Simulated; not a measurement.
# AlB2/SiC/TaN: current against voltage, part 5 of 5

Wanted: I(V) for AlB2/SiC/TaN. The lower electrode is AlB2 AlB2(0001), the upper one TaN rock salt(111); the barrier is SiC wurtzite(0001) (whole bilayers). In the first transport cell, after relaxation, the nearest pair of electrode and barrier is B–Si at 2.89 Å, along the normal, too long for a bond, at the lower face and Ta–C at 2.68 Å, along the normal, at the upper one. A gap without bonds adds to the barrier. All share a net of side 3.09 Å, which strains the lower electrode by +2.7 %, the upper one by -1.1 % and the barrier by +0.0 %, against typed lattice constants near PBE's. The first steps treat the bulk electrodes alone.

PBE DFT, plane waves, PAW files (the session's first sound run).

So far, transmission at the Fermi level (a spin, zone mean): step 5 (T(E) of the junction) 0.240.

## 6. The same cell, other settings

This step: PBE DFT, plane waves, PAW files; current against voltage, self-consistent between two reservoirs; changed: crystal.symmetry = {"detect": false}, hamiltonian.dispersion = "d4".

System of this step: AlB2/SiC/TaN. The cell holds 43 atoms: 16 B, 7 Al, 2 C, 2 Si, 8 Ta and 8 N. Cell: a = 3.090 Å, b = 3.090 Å, c = 63.787 Å, α = 90.0°, β = 90.0°, γ = 120.0°. Regions: left electrode, 23 atoms (16 B and 7 Al); barrier, 4 atoms (2 C and 2 Si); right electrode, 16 atoms (8 Ta and 8 N). Vacuum lies along c.

This run repeats an earlier one, its twin (the current run, 4 atomic planes between the electrodes), with two settings changed (crystal.symmetry.detect, hamiltonian.dispersion; files written aside). It is meant to test whether the numerical route changes the result or only the time and that a pairwise dispersion term, which adds to the energy and not to the potential, leaves the transmission of fixed atoms as it is. Where the input is shown as a difference, that is against the step before, not the twin.

Input file input.yaml:

```yaml
crystal:
  lattice:
    - [3.09, 0.0, 0.0]
    - [-1.545, 2.6760184977, 0.0]
    - [0.0, 0.0, 63.786990803]
  atoms:
    - { symbol: B, position: [0.33333333, 0.66666667, 0.109740245] }
    - { symbol: B, position: [0.66666667, 0.33333333, 0.109740245] }
    - { symbol: Al, position: [0.0, 0.0, 0.1355500141] }
    - { symbol: B, position: [0.33333333, 0.66666667, 0.1613597832] }
    - { symbol: B, position: [0.66666667, 0.33333333, 0.1613597832] }
    - { symbol: Al, position: [0.0, 0.0, 0.1871695523] }
    - { symbol: B, position: [0.33333333, 0.66666667, 0.2129793214] }
    - { symbol: B, position: [0.66666667, 0.33333333, 0.2129793214] }
    - { symbol: Al, position: [0.0, 0.0, 0.2387890905] }
    - { symbol: B, position: [0.33333333, 0.66666667, 0.2645988596] }
    - { symbol: B, position: [0.66666667, 0.33333333, 0.2645988596] }
    - { symbol: Al, position: [0.0, 0.0, 0.2904086286] }
    - { symbol: B, position: [0.33333333, 0.66666667, 0.3162183977] }
    - { symbol: B, position: [0.66666667, 0.33333333, 0.3162183977] }
    - { symbol: Al, position: [0.0, 0.0, 0.3420281668] }
    - { symbol: B, position: [0.33333333, 0.66666667, 0.3678379359] }
    - { symbol: B, position: [0.66666667, 0.33333333, 0.3678379359] }
    - { symbol: Al, position: [0.0, 0.0, 0.393647705] }
    - { symbol: B, position: [0.33333333, 0.66666667, 0.4194574741] }
    - { symbol: B, position: [0.66666667, 0.33333333, 0.4194574741] }
    - { symbol: Al, position: [0.0, 0.0, 0.4452672432] }
    - { symbol: B, position: [0.33333333, 0.66666667, 0.4676899631] }
    - { symbol: B, position: [0.66666667, 0.33333333, 0.467823116] }
    - { symbol: C, position: [0.0, 0.0, 0.5070399461] }
    - { symbol: Si, position: [0.33333333, 0.66666667, 0.5129385379] }
    - { symbol: C, position: [0.33333333, 0.66666667, 0.5443630666] }
    - { symbol: Si, position: [0.0, 0.0, 0.5537797316] }
    - { symbol: Ta, position: [0.33333333, 0.66666667, 0.58630641] }
    - { symbol: "N", position: [0.66666667, 0.33333333, 0.6064302399] }
    - { symbol: Ta, position: [0.0, 0.0, 0.6267037767] }
    - { symbol: "N", position: [0.33333333, 0.66666667, 0.6469773135] }
    - { symbol: Ta, position: [0.66666667, 0.33333333, 0.6672508503] }
    - { symbol: "N", position: [0.0, 0.0, 0.6875243871] }
    - { symbol: Ta, position: [0.33333333, 0.66666667, 0.7077979238] }
    - { symbol: "N", position: [0.66666667, 0.33333333, 0.7280714606] }
    - { symbol: Ta, position: [0.0, 0.0, 0.7483449974] }
    - { symbol: "N", position: [0.33333333, 0.66666667, 0.7686185342] }
    - { symbol: Ta, position: [0.66666667, 0.33333333, 0.788892071] }
    - { symbol: "N", position: [0.0, 0.0, 0.8091656078] }
    - { symbol: Ta, position: [0.33333333, 0.66666667, 0.8294391446] }
    - { symbol: "N", position: [0.66666667, 0.33333333, 0.8497126814] }
    - { symbol: Ta, position: [0.0, 0.0, 0.8699862182] }
    - { symbol: "N", position: [0.33333333, 0.66666667, 0.890259755] }
  symmetry: { detect: false }
kpoints:
  mp_grid: { grid: [12, 12, 1] }
scf:
  occupations: { method: fermi_dirac, width: 0.1 }
  max_iter: 150
hamiltonian:
  xc: pbe
  dispersion: d4
output:
  current_voltage:
    bias: [1.0, 1.5, -1.0, -1.5]
    kmesh: [24, 24]
    leads: [[9, 12], [34, 36]]
    electrode_ends: [22, 27]
  write_potential: true
  write_density: true
  volumetric_format: npy
```

Launch:

```bash
> dft run input.yaml --threads 4 --pin off --max-ram 16384MiB --backend cpu --events-out ev --progress --plain --runs-dir out
```

Numbers of over 12 decimals in the logs are rounded to 6 here.

The log of the run:

```text
Engine: dft, aarch64-unknown-linux-gnu
Pseudopotentials: kind: paw
Pseudopotential: B, paw, valence charge 3, recommended cutoff 420 eV (normal), B.paw
Pseudopotential: Al, paw, valence charge 3, recommended cutoff 420 eV (normal), Al.paw
Pseudopotential: C, paw, valence charge 4, recommended cutoff 420 eV (normal), C.paw
Pseudopotential: Si, paw, valence charge 4, recommended cutoff 420 eV (normal), Si.paw
Pseudopotential: Ta, paw, valence charge 13, recommended cutoff 420 eV (normal), Ta.paw
Pseudopotential: N, paw, valence charge 5, recommended cutoff 420 eV (normal), N.paw
Functional definition: PBE
  parameter kappa = 0.804
  parameter beta = 0.066725
  exchange = pbe_x(kappa = kappa, mu = beta*pi^2/3)
  correlation = pbe_c(beta = beta)
Crystal: 43 atoms, lattice volume = 527.448 Å³
Basis set: ecut = 420 eV, 10257 PW (Γ)
Bands: 158, of which v1, the nominal top of the filled ones, is band 115 counted from 1 (114 counted from 0)
Symmetry: 1 space group operations
k-points: 74 of 144 (time reversal used)
Non-local potential: B, projectors of the file, l = 0: 2, l = 1: 2, l = 2: 1
Non-local potential: Al, projectors of the file, l = 0: 2, l = 1: 2, l = 2: 1
Non-local potential: C, projectors of the file, l = 0: 2, l = 1: 2, l = 2: 1
Non-local potential: Si, projectors of the file, l = 0: 2, l = 1: 2, l = 2: 2
Non-local potential: Ta, projectors of the file, l = 0: 3, l = 1: 2, l = 2: 2, l = 3: 1
Non-local potential: N, projectors of the file, l = 0: 2, l = 1: 2, l = 2: 1
PAW form: soft (Blöchl's): semilocal exchange-correlation on the pseudo side does not see the compensation charge
PAW one-centre angular grid: B, 110 points (default); XC on 64 Gauss nodes
PAW one-centre angular grid: Al, 110 points (default); XC on 64 Gauss nodes
PAW one-centre angular grid: C, 110 points (default); XC on 64 Gauss nodes
PAW one-centre angular grid: Si, 110 points (default); XC on 64 Gauss nodes
PAW one-centre angular grid: Ta, 590 points (default); XC on 64 Gauss nodes
PAW one-centre angular grid: N, 110 points (default); XC on 64 Gauss nodes
Initial density: superposition of atomic densities (neutral atoms: chi_scale 0, normalization atom), corrected by the library's trained network
Initial wavefunctions: pseudopotential atomic-orbital guess
Functional: x = pbe(κ = 0.804, μ = 0.219515), c = pbe(β = 0.066725)
SCF iter   1: F=—  HF=-90583.593273 eV  |F-HF|=—  |Δ(HF+E_count)|=         —  Δρ=1.22e-2  dr2=2.40e2  ethr=1.77e-3  ⟨swp⟩=7.7  Hψ=60706  notcnv=0  defer=522
preconditioner: auto → LDOS  [metal: Δε(μ)=0.003 eV  Ē_g=9.545 eV  σ=0.100 eV  W_gap=0.01  n_scr=90 (ndim 8)  ℏωp=20.8 eV  f_vac=0.178  D(μ)=12.02/eV (n_scr^D=40)  β→1.0]
[...]
SCF iter   9: F=-90582.839556 eV  HF=-90582.839556 eV  |F-HF|=2.48e-8  |Δ(HF+E_count)|=   1.57e-8  Δρ=8.35e-7  dr2=2.84e-8  ethr=4.37e-11  ⟨swp⟩=18.6  Hψ=49422  notcnv=0
SCF 1 converged in 9 iterations: F = -90582.839556 eV  dr2 = 2.84e-8
[...]
bias +0 V, iteration  1: dr2 3.92e-2 eV, mean Fermi level 10.5092 eV
bias +0 V, iteration  2: dr2 1.50e-3 eV, mean Fermi level 10.5102 eV
bias +0 V, iteration  3: dr2 1.11e-4 eV, mean Fermi level 10.5101 eV
bias +0 V, iteration  4: dr2 1.61e-5 eV, mean Fermi level 10.5102 eV
bias +0 V, iteration  5: dr2 1.64e-6 eV, mean Fermi level 10.5103 eV
bias +0 V, iteration  6: dr2 3.15e-7 eV, mean Fermi level 10.5103 eV
bias +0 V, iteration  7: dr2 5.60e-8 eV, mean Fermi level 10.5103 eV
bias +1 V, iteration  1: dr2 3.84e2 eV, mean Fermi level 10.6618 eV
[...]
bias -1.5 V, iteration  6: dr2 1.33e-4 eV, mean Fermi level 10.5392 eV
bias -1.5 V, iteration  7: dr2 3.31e-5 eV, mean Fermi level 10.5391 eV
bias -1.5 V, iteration  8: dr2 1.84e-6 eV, mean Fermi level 10.5390 eV
bias -1.5 V, iteration  9: dr2 4.86e-8 eV, mean Fermi level 10.5390 eV
transmission: 1102 of 11020 steps passed
transmission: 2204 of 11020 steps passed
[...]
transmission: 5510 of 11020 steps passed
WARN: the run was ended behind the SCF: a stop after 6156 completed steps of the transmission. The result of record stands; what else was asked for is given out only as far as it was finished by then, or is formed of that. The run will not end as completed
SCF converged after 9 iterations
Free energy (F): -90582.839556 eV
Harris-Foulkes:  -90582.839556 eV  (|F-HF|=2.48e-8)
Internal energy: -90582.460067 eV  (E = F + TS)
E sigma→0 (E₀):  -90582.649812 eV
Entropy (-TS):   -0.379489 eV (-8.825 meV/atom)
Fermi energy:    10.510132 eV
--- Per-component energies (eV) ---
  E_band       = -1565.589281
  E_kinetic    = 5206.757653
  E_local      = -565116.262997  (includes V_loc(G=0)·N_el)
  E_nonlocal   = 826.644702
  E_hartree    = 280975.809481
  E_xc         = -3243.052691
  E_vxc        = -3291.742136  (∫ρ·V_xc dr)
  E_paw        = -73942.302246  (= ΣΔE_a)
  E_vpaw       = -1142.660231  (= ΣTr[D̂ρ^β])
  E_aug_tail   = 0.001710  (compensation charges beyond the density's cutoff)
  E_ewald      = 264722.685953
  E_disp       = -12.741630  (pairwise vdW)
  E_smearing   = -0.379489  (= −TS)
  E_closure    = 0.000000  (closes the sum)
  Σ components = -90582.839556   (vs F -90582.839556, Δ=0.00e0)
--- Band table (eV; the first three rows and the last of 74) ---
  k-point 0: bands = [... 111 lower, 10.2030, 10.2822, 10.5931, 10.5931, 10.7367, 10.7428, 10.7428, 10.9248, ... 39 higher]
  k-point 1: bands = [... 111 lower, 10.1468, 10.2826, 10.3859, 10.5006, 10.6845, 10.6993, 10.8826, 10.9079, ... 39 higher]
  k-point 2: bands = [... 111 lower, 10.1481, 10.2963, 10.3442, 10.3566, 10.6494, 10.8374, 11.0048, 11.1204, ... 39 higher]
  k-point 73: bands = [... 111 lower, 9.4677, 9.8935, 10.2187, 10.2867, 10.4767, 10.7754, 11.1117, 11.5049, ... 39 higher]
Error: SIGTERM received: cancelled by the caller after 6156 completed steps of the transmission, in an analysis behind the self-consistent cycle: that cycle's result was reported, and what else the deck asks for behind it is given out only as far as it was finished by then, or is formed of that: a resume of the run directory makes the rest
```

Elapsed: 1.8 h, on 4 threads of Arm Neoverse V1, shared host; peak memory 6.7 GiB.

The run was cut off at the time limit after its SCF loop had closed; no result of it is taken.

The program's message: “Error: SIGTERM received: cancelled by the caller after 6156 completed steps of the transmission, in an analysis behind the self-consistent cycle: that cycle's result was reported, and what else the de …”

## 7. Outcome

| Quantity | Value |
| --- | --- |
| conductance at zero bias | 2.3e14 S/m² |
| current density at -1.5 V | -1.7e14 A/m² |
| current density at -1 V | -1.5e14 A/m² |
| current density at +1 V | 1.2e14 A/m² |
| current density at +1.5 V | 1.4e14 A/m² |

**Reading.** At 1.5 V the junction carries 1.4e14 A/m². Against the linear law (zero-bias conductance times bias) the currents are 0.48 (-1.5 V), 0.67 (-1 V), 0.50 (+1 V) and 0.41 (+1.5 V) times as large. At the Fermi level the layers of the barrier in the wide-window run (4 planes) hold from 0.067 to 0.58 states an eV and atom: none is empty there, through tails of the electrodes' states or through bands of its own. The forward current is 0.76 times the reverse one at ±1 V and 0.85 times the reverse one at ±1.5 V. On every other mesh point the current differs by up to 16 %, and the leads' misfit reaches 88 meV; ratios near 1 within such errors aren't resolved. Between 86 and 90 % of the bias drops across the junction. No spin-orbit coupling, phonons, disorder or image charges enter; the interfaces are ordered, one cell wide and lattice-matched by strain. Semilocal gaps are too small, which can bring a band edge of the barrier nearer to the Fermi level than it is.

[Logs are printed without paths, hosts, clocks, repeated set-up lines and the standing remarks that a program may print on its own settings, such as how far it seeks lower states.]

[Hosts, paths, dates, database ids (printed as entryN), source tags and the programs' standing remarks are cut or masked in the printed files.]
